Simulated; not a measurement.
## The Hf2NOS MXene monolayer between two gates

How does the Hf2NOS MXene monolayer take up charge from its gate?

Main program and level: unnamed code; plane-wave DFT, PBE-D3(BJ), built-in PAW.

## Step 1: The starting structure

The cell holds 5 atoms: 1 S, 2 Hf, 1 N and 1 O. Its edges and angles: a = 3.217 Å, b = 3.217 Å, c = 42.237 Å, α = 90.0°, β = 90.0°, γ = 120.0°. Vacuum lies along c.

## Step 2: Relaxing the slab

The starting cell is a guess, so the in-plane lattice and the atoms are relaxed first, with the slab cut off from its images along the normal.

The input, input.yaml:

```yaml
crystal:
  lattice:
    - [3.2175, 0.0, 0.0]
    - [-1.60875, 2.7864367367, 0.0]
    - [0.0, 0.0, 42.2365260438]
  atoms:
    - { symbol: S, position: [0.3333333333, 0.6666666667, 0.4332742703] }
    - { symbol: Hf, position: [0.6666666667, 0.3333333333, 0.4771861427], spin: 1.0 }
    - { symbol: "N", position: [0.0, 0.0, 0.5072440073] }
    - { symbol: Hf, position: [0.3333333333, 0.6666666667, 0.5373018718], spin: 1.0 }
    - { symbol: O, position: [0.6666666667, 0.3333333333, 0.5667257297] }
  periodic: [true, true, false]
magnetization:
  spin_polarized: true
kpoints:
  mp_grid: { grid: [12, 12, 1] }
hamiltonian:
  xc: pbe
  dispersion: d3bj
scf:
  occupations: { method: fermi_dirac, width: 0.05 }
  convergence: { dr2_threshold: 1.0e-09 }
relax:
  f_tol: 0.004
  max_steps: 90
  cell: {}
output:
  write_potential: true
  write_density: true
  volumetric_format: npy
```

The run is started by

```
dft run input.yaml --threads 4 --pin off --max-ram 12288MiB --backend cpu --events-out ev --progress --plain --runs-dir out
```

Numbers of over 12 decimals in the logs are rounded to 6 here.

Log:

```text
Warning: relax.cell: scf.convergence.dr2_threshold = 1e-9 eV is looser than the 2.04498185763e-10 eV advised for a relaxation that steers and ends on the stress (1e-10 eV for each atom of the cell: 5, times the square of relax.cell.stress_2d_tol = 0.05 N/m over 15.6 Å (the atoms' height at the walk's start and 5 Å past either face), 3.198e-2 GPa, over a crystal's default 0.05). What an SCF threshold leaves in a stress goes as its square root, and in the free energy as the threshold itself, and one threshold admits the most on a small cell: [figures from the program's tests cut] Set scf.convergence.dr2_threshold to 2.04498185763e-10 eV or tighter. [rest of the remark cut]
Engine: dft, aarch64-unknown-linux-gnu
Pseudopotentials: kind: paw
Pseudopotential: S, paw, valence charge 6, recommended cutoff 420 eV (normal), S.paw
Pseudopotential: Hf, paw, valence charge 26, recommended cutoff 420 eV (normal), Hf.paw
Pseudopotential: N, paw, valence charge 5, recommended cutoff 420 eV (normal), N.paw
Pseudopotential: O, paw, valence charge 6, recommended cutoff 420 eV (normal), O.paw
Functional definition: PBE
  parameter kappa = 0.804
  parameter beta = 0.066725
  exchange = pbe_x(kappa = kappa, mu = beta*pi^2/3)
  correlation = pbe_c(beta = beta)
Crystal: 5 atoms, lattice volume = 378.666 Å³
Basis set: ecut = 420 eV, 7521 PW (Γ), exchange–correlation on 48×48×576 points (8 copies of the dense FFT grid, shifted against one another)
Bands: 43, of which v1, the nominal top of the filled ones, is band 35 counted from 1 (34 counted from 0)
Symmetry: 6 space group operations
Space group: P3m1 (ITA 156), of the structure as read, at distance tolerance 7.2e-5 Å
Magnetic group: BNS 156.49 (UNI 1279), of the structure as read, at distance tolerance 7.2e-5 Å
k-points: 19 of 144 (time reversal used)
Non-local potential: S, projectors of the file, l = 0: 2, l = 1: 2, l = 2: 2
Non-local potential: Hf, projectors of the file, l = 0: 3, l = 1: 2, l = 2: 2, l = 3: 3
Non-local potential: N, projectors of the file, l = 0: 2, l = 1: 2, l = 2: 1
Non-local potential: O, projectors of the file, l = 0: 2, l = 1: 2, l = 2: 1
PAW form: soft (Blöchl's): semilocal exchange-correlation on the pseudo side does not see the compensation charge
PAW one-centre angular grid: S, 110 points (default); XC on 64 Gauss nodes
PAW one-centre angular grid: Hf, 590 points (default); XC on 64 Gauss nodes
PAW one-centre angular grid: N, 110 points (default); XC on 64 Gauss nodes
PAW one-centre angular grid: O, 110 points (default); XC on 64 Gauss nodes
Initial density: superposition of atomic densities (neutral atoms: chi_scale 0, normalization atom)
Starting moments: Σ|m| = 2 μB on 2 of 5 sites
Initial wavefunctions: pseudopotential atomic-orbital guess
Functional: x = pbe(κ = 0.804, μ = 0.219515), c = pbe(β = 0.066725)
SCF iter   1: F=—  HF=-33307.649922 eV  |F-HF|=—  |Δ(HF+E_count)|=         —  Δρ=2.91e-2 (↑2.91e-2 ↓2.81e-2)  dr2=1.54e1  dr2_m=1.47e-1  M=0.511 μB ∫|m|=0.663 μB  β_m=0.30  ethr=3.10e-3  ⟨swp⟩=15.0  Hψ=11003  notcnv=0  defer=5
Mixer restart at iter 1: flushing history
preconditioner: auto → LDOS  [metal: Δε(μ)=0.060 eV  Ē_g=16.973 eV  σ=0.050 eV  W_gap=0.28  n_scr=26 (ndim 8)  ℏωp=15.4 eV  f_vac=0.788  D(μ)=1.18/eV (n_scr^D=10)]
spin=Collinear: LDOS preconditioning applied to the charge; magnetization (m = ρ↑ − ρ↓) channel mixes plain (no charge-response kernel on spin).
SCF iter   2: F=—  HF=-33304.298844 eV  |F-HF|=—  |Δ(HF+E_count)|=    3.35e0  Δρ=1.16e-2 (↑1.16e-2 ↓9.69e-3)  dr2=1.97e0  dr2_m=8.18e-2  M=0.410 μB ∫|m|=0.576 μB  β_m=0.37  ethr=3.10e-3  ⟨swp⟩=4.2  Hψ=4285  notcnv=0  defer=105
SCF iter   3: F=—  HF=-33303.992798 eV  |F-HF|=—  |Δ(HF+E_count)|=   3.06e-1  Δρ=6.30e-3 (↑6.30e-3 ↓4.98e-3)  dr2=4.50e-1  dr2_m=3.08e-2  M=0.297 μB ∫|m|=0.440 μB  β_m=0.57  ethr=2.86e-3  ⟨swp⟩=3.0  Hψ=3059  notcnv=0  defer=92
SCF iter   4: F=—  HF=-33304.074567 eV  |F-HF|=—  |Δ(HF+E_count)|=   8.18e-2  Δρ=2.07e-3 (↑1.81e-3 ↓2.07e-3)  dr2=4.92e-2  dr2_m=3.79e-3  M=0.148 μB ∫|m|=0.222 μB  β_m=0.65  ethr=6.53e-4  ⟨swp⟩=3.2  Hψ=3381  notcnv=0  defer=92
SCF iter   5: F=—  HF=-33304.091211 eV  |F-HF|=—  |Δ(HF+E_count)|=         —  Δρ=9.05e-4 (↑9.05e-4 ↓5.59e-4)  dr2=1.80e-3  dr2_m=1.57e-3  M=0.046 μB ∫|m|=0.086 μB  β_m=0.65  ethr=7.13e-5  ⟨swp⟩=3.5  Hψ=3920  notcnv=0  defer=92
SCF iter   6: F=—  HF=-33304.092579 eV  |F-HF|=—  |Δ(HF+E_count)|=   1.37e-3  Δρ=3.69e-4 (↑3.50e-4 ↓3.69e-4)  dr2=2.68e-4  dr2_m=4.09e-4  M=0.024 μB ∫|m|=0.047 μB  β_m=0.73  ethr=2.62e-6  ⟨swp⟩=3.8  Hψ=4383  notcnv=0  defer=88
SCF iter   7: F=—  HF=-33304.093157 eV  |F-HF|=—  |Δ(HF+E_count)|=   5.77e-4  Δρ=2.07e-4 (↑2.07e-4 ↓1.87e-4)  dr2=1.02e-4  dr2_m=1.07e-4  M=0.013 μB ∫|m|=0.024 μB  β_m=0.67  ethr=3.88e-7  ⟨swp⟩=3.5  Hψ=4183  notcnv=0  defer=88
SCF iter   8: F=—  HF=-33304.093220 eV  |F-HF|=—  |Δ(HF+E_count)|=   6.32e-5  Δρ=6.09e-5 (↑6.09e-5 ↓4.74e-5)  dr2=1.04e-5  dr2_m=8.65e-6  M=0.003 μB ∫|m|=0.007 μB  β_m=0.75  ethr=1.48e-7  ⟨swp⟩=3.3  Hψ=3978  notcnv=0  defer=88
SCF iter   9: F=—  HF=-33304.093238 eV  |F-HF|=—  |Δ(HF+E_count)|=   1.76e-5  Δρ=2.11e-5 (↑9.36e-6 ↓2.11e-5)  dr2=1.70e-6  dr2_m=4.61e-7  M=0.000 μB ∫|m|=0.001 μB  β_m=0.70  ethr=1.51e-8  ⟨swp⟩=3.4  Hψ=3948  notcnv=0  defer=88
SCF iter  10: F=—  HF=-33304.093237 eV  |F-HF|=—  |Δ(HF+E_count)|=   1.32e-7  Δρ=9.25e-6 (↑6.94e-6 ↓9.25e-6)  dr2=3.75e-7  dr2_m=1.48e-7  M=0.000 μB ∫|m|=0.001 μB  β_m=0.72  ethr=2.47e-9  ⟨swp⟩=3.1  Hψ=3705  notcnv=0  defer=88
SCF iter  11: F=—  HF=-33304.093238 eV  |F-HF|=—  |Δ(HF+E_count)|=   6.32e-7  Δρ=3.26e-6 (↑3.26e-6 ↓2.10e-6)  dr2=8.23e-8  dr2_m=1.51e-8  M=0.000 μB ∫|m|=0.000 μB  β_m=0.69  ethr=5.44e-10  ⟨swp⟩=3.4  Hψ=3924  notcnv=0  defer=88
SCF iter  12: F=—  HF=-33304.093238 eV  |F-HF|=—  |Δ(HF+E_count)|=   5.44e-8  Δρ=1.36e-6 (↑6.59e-7 ↓1.36e-6)  dr2=6.58e-9  dr2_m=2.38e-9  M=0.000 μB ∫|m|=0.000 μB  β_m=0.63  ethr=1.19e-10  ⟨swp⟩=3.3  Hψ=3847  notcnv=0  defer=88
SCF iter  13: F=—  HF=-33304.093238 eV  |F-HF|=—  |Δ(HF+E_count)|=   1.41e-8  Δρ=4.43e-7 (↑4.43e-7 ↓3.56e-7)  dr2=2.80e-10  dr2_m=4.86e-10  M=0.000 μB ∫|m|=0.000 μB  β_m=0.76  ethr=9.53e-12  ⟨swp⟩=3.5  Hψ=4183  notcnv=0  defer=88
SCF iter  14: F=-33304.093238 eV  HF=-33304.093238 eV  |F-HF|=2.13e-9  |Δ(HF+E_count)|=   7.09e-9  Δρ=1.52e-7 (↑1.22e-7 ↓1.52e-7)  dr2=2.86e-11  dr2_m=5.70e-11  M=0.000 μB ∫|m|=0.000 μB  ethr=1.00e-12  ⟨swp⟩=9.6  Hψ=14900  notcnv=0
[...]
preconditioner: auto → LDOS  [metal: Δε(μ)=0.047 eV  Ē_g=17.499 eV  σ=0.050 eV  W_gap=0.23  n_scr=26 (ndim 8)  ℏωp=15.0 eV  f_vac=0.804  D(μ)=2.19/eV (n_scr^D=12)]
spin=Collinear: LDOS preconditioning applied to the charge; magnetization (m = ρ↑ − ρ↓) channel mixes plain (no charge-response kernel on spin).
SCF iter   2: F=—  HF=-33304.997830 eV  |F-HF|=—  |Δ(HF+E_count)|=   6.24e-5  Δρ=1.68e-6 (↑1.67e-6 ↓1.68e-6)  dr2=3.40e-8  dr2_m=2.23e-12  M=0.000 μB ∫|m|=0.000 μB  β_m=0.35  ethr=5.25e-11  ⟨swp⟩=6.7  Hψ=7674  notcnv=0
SCF iter   3: F=—  HF=-33304.997825 eV  |F-HF|=—  |Δ(HF+E_count)|=   4.88e-6  Δρ=1.48e-6 (↑1.47e-6 ↓1.48e-6)  dr2=6.52e-9  dr2_m=2.48e-12  M=0.000 μB ∫|m|=0.000 μB  β_m=0.68  ethr=4.93e-11  ⟨swp⟩=3.3  Hψ=3020  notcnv=0
SCF iter   4: F=—  HF=-33304.997848 eV  |F-HF|=—  |Δ(HF+E_count)|=   2.29e-5  Δρ=4.01e-7 (↑4.01e-7 ↓3.99e-7)  dr2=1.01e-9  dr2_m=3.09e-13  M=0.000 μB ∫|m|=0.000 μB  β_m=0.57  ethr=9.45e-12  ⟨swp⟩=4.4  Hψ=4246  notcnv=0
iter 5 met the thresholds in force, and the SCF goes on: an eigenvalue changes by 0.64 meV, over its tolerance of 0.06 meV (output.eigenvalues, Limitations)
SCF iter   5: F=-33304.997852 eV  HF=-33304.997851 eV  |F-HF|=9.02e-7  |Δ(HF+E_count)|=   3.15e-6  Δρ=1.96e-7 (↑1.96e-7 ↓1.93e-7)  dr2=6.30e-10  dr2_m=7.82e-14  M=0.000 μB ∫|m|=0.000 μB  β_m=0.64  ethr=1.00e-12  ⟨swp⟩=14.2  Hψ=24915  notcnv=0
iter 6 met the thresholds in force, and the SCF goes on: an eigenvalue changes by 1.52 meV, over its tolerance of 0.05 meV (output.eigenvalues, Limitations)
SCF iter   6: F=-33304.997852 eV  HF=-33304.997852 eV  |F-HF|=9.01e-8  |Δ(HF+E_count)|=   8.12e-7  Δρ=7.10e-8 (↑7.10e-8 ↓6.99e-8)  dr2=1.35e-10  dr2_m=1.75e-14  M=0.000 μB ∫|m|=0.000 μB  β_m=1.00  ethr=1.00e-12  ⟨swp⟩=10.3  Hψ=12347  notcnv=0
Mixer restart at iter 6: flushing history
SCF iter   7: F=-33304.997852 eV  HF=-33304.997852 eV  |F-HF|=8.43e-9  |Δ(HF+E_count)|=   9.10e-8  Δρ=1.95e-7 (↑1.95e-7 ↓1.95e-7)  dr2=8.67e-9  dr2_m=2.74e-15  M=0.000 μB ∫|m|=0.000 μB  β_m=1.00  ethr=1.00e-12  ⟨swp⟩=3.0  Hψ=2382  notcnv=0  κ⁻¹=1.0e0(r=1)
SCF iter   8: F=-33304.997852 eV  HF=-33304.997852 eV  |F-HF|=1.27e-9  |Δ(HF+E_count)|=  7.35e-10  Δρ=1.04e-7 (↑1.04e-7 ↓1.04e-7)  dr2=1.05e-9  dr2_m=1.68e-15  M=0.000 μB ∫|m|=0.000 μB  β_m=1.00  ethr=1.00e-12  ⟨swp⟩=2.8  Hψ=2304  notcnv=0  κ⁻¹=1.8e-2(r=2)
SCF iter   9: F=-33304.997852 eV  HF=-33304.997852 eV  |F-HF|=1.46e-10  |Δ(HF+E_count)|=  8.73e-11  Δρ=2.71e-8 (↑2.65e-8 ↓2.71e-8)  dr2=5.07e-11  dr2_m=1.23e-15  M=0.000 μB ∫|m|=0.000 μB  ethr=1.00e-12  ⟨swp⟩=11.9  Hψ=11890  notcnv=0
the starting moments were not kept: the SCF closed with an absolute magnetisation of 1.0e-7 μB, where they sum to 2 μB in size (2 sites). That is at most 0.1 of that sum. Measured as dr2_m measures the in/out step, that magnetisation stands 8.6e-16 eV from none, at or under the dr2_threshold of 1.0e-9 eV: it is no larger than a step whose dr2_m would equal this threshold.
SCF 11 converged in 9 iterations: F = -33304.997852 eV  dr2 = 5.07e-11
relax step  11: F+E_penalty+E_count = -33304.99785210 eV  Δ(F+E_penalty+E_count) = -1.730e-4 eV  max|allowed force component| = 1.279e-4 eV/Å  Δτ_max = 0.0000 Å  P = +0.001 N/m  Ω = 395.743 Å³  fix = [c, alpha, beta]  reactions: c +0.000 N/m  stress off target by 1.17e-3 N/m on what of the cell is left free  SCF on the basis re-selected at this cell (its energy is not comparable with the rows above)  (9 SCF iters)
basis re-selected at this cell: Δ(F+E_penalty+E_count) = -1.730e-4 eV, ΔP = +0.001 N/m vs the last step (what re-selecting the basis moved, of the pressure what is left beyond the Pulay correction that the steps carried, after the strain that the cell walked since its last selection, with what the two solves' SCF thresholds leave and, on support functions, any second-order correction that the steps lacked; it is no m [...]
WARN: The output density's exchange-correlation potential varies sharply where the density is thin. Do not read a vacuum level from v_tot or v_xc, or from such a field of the output density. On a cell that repeats whose density bears no net charge and no dipole along the vacuum's axis use v_es (v_loc + v_h of the components); under efield.dipole_correction with no amplitude use v_es + v_field, which holds any externa [...]
SCF converged after 9 iterations
an eigenvalue changed by more than its tolerance at an iteration that met the thresholds in force, so the SCF went on 2 times, its first undamped step at iteration 6: the last check found none over its tolerance
Magnetization: 0.0000 μB (34.5000 up, 34.5000 down)
Absolute magnetization: 0.0000 μB (∫|ρ↑−ρ↓|, with the PAW one-centre terms)
Spin contamination: 0.0000 ħ² per cell (⟨S²⟩ above its minimum at these occupations)
Per-site moments (μB) at R_I (Å): [(1.8383150661404758e-9, 1.021537), (1.4305777888016813e-8, 0.961135), (-1.2617343986247504e-8, 0.944314), (8.966936940402586e-9, 0.876395), (7.018412208712458e-9, 0.876395)]
Free energy (F): -33304.997852 eV
Harris-Foulkes:  -33304.997852 eV  (|F-HF|=1.46e-10)
Internal energy: -33304.981631 eV  (E = F + TS)
E sigma→0 (E₀):  -33304.989741 eV
Entropy (-TS):   -0.016222 eV (-3.244 meV/atom)
Fermi energy:    -4.893342 eV
--- Per-component energies (eV) ---
  E_band       = -1501.755069
  E_kinetic    = 1259.138190
  E_local      = -409987.888033  (includes V_loc(G=0)·N_el)
  E_nonlocal   = -2365.352128
  E_hartree    = 203798.096266
  E_xc         = -832.467200
  E_vxc        = -792.396331  (∫ρ·V_xc dr)
  E_paw        = -14740.002048  (= ΣΔE_a)
  E_vpaw       = 2788.547095  (= ΣTr[D̂ρ^β])
  E_aug_tail   = 0.002542  (compensation charges beyond the density's cutoff)
  E_ewald      = 189564.696942
  E_disp       = -1.206162  (pairwise vdW)
  E_smearing   = -0.016222  (= −TS)
  E_closure    = 0.000000  (closes the sum)
  Σ components = -33304.997852   (vs F -33304.997852, Δ=0.00e0)
--- Forces (eV/Å), atoms counted from 1 ---
  atom   1  S      0.00000000     0.00000000     0.00005679
  atom   2  Hf    -0.00000000     0.00000000     0.00000300
  atom   3  N      0.00000000    -0.00000000     0.00002217
  atom   4  Hf    -0.00000000    -0.00000000    -0.00012750
  atom   5  O      0.00000000    -0.00000000     0.00004760
  max |Σ_I F_I| component: 2.06e-6 eV/Å
--- 2D stress c σ (N/m, compression-positive) ---
        0.001172       0.000000      -0.000000
       -0.000000       0.001172      -0.000000
       -0.000000      -0.000000       0.000000
  P = ½ c Tr σ = 0.0012 N/m
--- Band table (eV; the first three rows and the last of 38) ---
  k-point 0 ↑: bands = [... 31 lower, -7.7701, -6.0131, -6.0131, -4.2353, -4.2028, -4.2028, -3.0896, -2.3186, ... 4 higher]
  k-point 1 ↑: bands = [... 31 lower, -7.7376, -6.4263, -6.1735, -4.4628, -3.9351, -3.9057, -2.9233, -2.3697, ... 4 higher]
  k-point 2 ↑: bands = [... 31 lower, -8.2039, -6.9585, -6.4286, -4.9165, -3.4802, -3.4152, -2.7089, -2.1936, ... 4 higher]
  k-point 18 ↓: bands = [... 31 lower, -9.3656, -8.4431, -7.9440, -3.6607, -3.3816, -2.7248, -1.7449, -1.5104, ... 4 higher]
  the weakly bound empty levels are not read free of the cell's end (no_gap_told)
--- Relaxed structure (9 steps of the walk, 7 accepted, 2 SCFs on fresh bases) ---
  F+E_penalty+E_count = -33304.99785210 eV   max|allowed force component| = 1.279e-4 eV/Å   (the final SCF, on the basis selected at the relaxed cell)
  cell:  # Å, volume = 395.7430 Å³
    - [3.289252, 0.0, 0]
    - [-1.644626, 2.848576, 0]
    - [0, 0, 42.2365260438]
  atoms:
    - { symbol: S, position: [0.333333, 0.666667, 0.438444] }
    - { symbol: Hf, position: [0.666667, 0.333333, 0.476077] }
    - { symbol: N, position: [1.5482172216048658e-18, 0, 0.508041] }
    - { symbol: Hf, position: [0.333333, 0.666667, 0.538308] }
    - { symbol: O, position: [0.666667, 0.333333, 0.560862] }
```

Run time: 4.1 min. Hardware: 4 threads of Arm Neoverse V1, shared host; peak memory 1.1 GiB.

The steps of the relaxation:

```tsv
step	energy less that of the first step (eV)	largest force component (eV/Å)	volume (Å³)
1	0.0000	4.0069	378.67
2	-0.7738	1.7315	383.60
3	-0.7342	1.3413	409.16
4	-0.8929	0.2566	395.24
5	-0.8951	0.0877	395.59
6	-0.8956	0.0023	395.32
7*	-0.9046	0.0029	395.32
8	-0.9044	0.0053	395.78
9	-0.9044	0.0256	395.74
10	-0.9044	0.0001	395.74
11*	-0.9046	0.0001	395.74
```

Relaxation steps marked * repeat the geometry before them on a plane-wave basis chosen anew for their cell, so energy and pressure can jump there. Relaxation steps 3, 9 were tried and not accepted.

The run keeps the 6 symmetry operations that it works with, so distortions that break them were not tested.

```tsv
cell as run	before	after	change
a (Å)	3.217	3.289	+2.2 %
b (Å)	3.217	3.289	+2.2 %
```

The atoms that moved most (Å, along periodic axes as changes of fractional coordinates times the final cell, across vacuum about the mean position):

```tsv
atom	dx	dy	dz	length
O5	0.000	0.000	-0.248	0.248
S1	0.000	0.000	0.218	0.218
Hf2	0.000	0.000	-0.047	0.047
Hf4	0.000	0.000	0.042	0.042
N3	0.000	0.000	0.034	0.034
```

The relaxed structure:

```xyz
5
Lattice="3.2893 0.0000 0.0000 -1.6446 2.8486 0.0000 0.0000 0.0000 42.2365" Properties=species:S:1:pos:R:3
S     0.0000    1.8991   18.5184
Hf    1.6446    0.9495   20.1078
N     0.0000    0.0000   21.4579
Hf    0.0000    1.8991   22.7363
O     1.6446    0.9495   23.6889
```

This step gave:

```yaml
energy_at_zero_smearing: -33304.9897 eV
```

The lattice constant a goes from 3.217 to 3.289 Å.

[end of part 1 of 4]

[Logs are printed without paths, hosts, clocks, repeated set-up lines and the standing remarks that a program may print on its own settings, such as how far it seeks lower states.]

[Hosts, paths, dates, database ids (printed as entryN), source tags and the programs' standing remarks are cut or masked in the printed files.]

[Maps of the electrostatic potential energy from the program leave out the sawtooth potential of an applied field or a dipole correction, so their vacuum need not be flat; planar profiles and work functions include it.]
